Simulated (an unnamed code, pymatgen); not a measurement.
# Powder pattern of Ba₂Nb₃

Space group Immm (no. 71), a = 4.3952 Å, b = 5.4078 Å, c = 12.0087 Å.

| site | atom | x | y | z |
| --- | --- | --- | --- | --- |
| 4j | Ba | 0 | 1/2 | 0.7905 |
| 4h | Nb | 1/2 | 0.2562 | 0 |
| 2a | Nb | 0 | 0 | 0 |

A made-up structure: cell and coordinates come from a PBEsol relaxation of a made-up starting structure.

Predict the lines for neutrons of λ = 1.909 Å, 5° to 85° (lines of intensity 1 or more), with no thermal factor.

```
2θ (°)   d (Å)      I  hkl
18.294  6.0044   43.1  002
22.323  4.9309    6.0  011
26.742  4.1274    5.5  101
32.503  3.4107    1.2  110
34.515  3.2174   30.9  013
37.076  3.0022   52.1  004
37.550  2.9657   78.6  112
37.631  2.9595   28.6  103
45.555  2.4654   25.9  022
49.924  2.2618   98.7  121
51.487  2.1976   41.0  200
55.099  2.0637   11.3  202
56.787  2.0073    2.2  211
56.967  2.0015   15.2  006
57.131  1.9962   28.2  123
63.470  1.8147   22.1  213
64.748  1.7826    2.2  031
65.132  1.7733   40.9  204
67.139  1.7262    7.2  116
69.824  1.6678    1.2  130
70.089  1.6623  100.0  125
71.004  1.6436   12.8  033
71.160  1.6405   26.0  222
71.424  1.6352   13.9  017
72.789  1.6087    2.8  026
72.881  1.6069   20.4  132
73.349  1.5981   14.3  107
78.969  1.5011    6.3  008
80.339  1.4797   19.2  206
```

The strongest lines are 125 at 70.09°, 121 at 49.92° and 112 at 37.55°. Calculated with pymatgen: kinematic powder neutron diffraction, constant wavelength, bound coherent scattering lengths of natural elements, Lorentz factor 1/(sin² θ cos θ), nuclear scattering alone.

Intensity goes as |F|² × multiplicity × Lorentz factor, with F = Σ b exp(−B s²) × Σ exp 2πi(hx + ky + lz) over the elements, s = sin θ/λ (b in fm):

| hkl | s (Å⁻¹) | Ba: b·T × phase sum | Nb: b·T × phase sum | abs F | m | L | I |
| --- | --- | --- | --- | --- | --- | --- | --- |
| 125 | 0.301 | 5.07 × (3.82) | 7.05 × (5.99) | 61.6 | 8 | 3.7 | 100.0 |
| 211 | 0.249 | 5.07 × (-1.01) | 7.05 × (1.84) | 7.9 | 8 | 5.0 | 2.2 |
| 006 | 0.250 | 5.07 × (-0.18) | 7.05 × (6.00) | 41.4 | 2 | 5.0 | 15.2 |

For 125, |F| is 98 % of what all atoms in phase would give; for 211 it is 13 %.

Wall times of the underlying runs (Ba2Nb3), all on 4 threads of Arm Neoverse V2, shared host:

| program | run | level | atoms | k-mesh | cutoff | wall time |
| --- | --- | --- | --- | --- | --- | --- |
| pymatgen | neutron powder pattern | – | – | – | – | 1.1 s |
| unnamed code | cell relaxation | PBEsol | 5 | 7×7×7 | 420 eV | 53 s |

[Logs are printed without paths, hosts, clocks, repeated set-up lines and the standing remarks that a program may print on its own settings, such as how far it seeks lower states.]

[A formula made up here can match a known compound.]
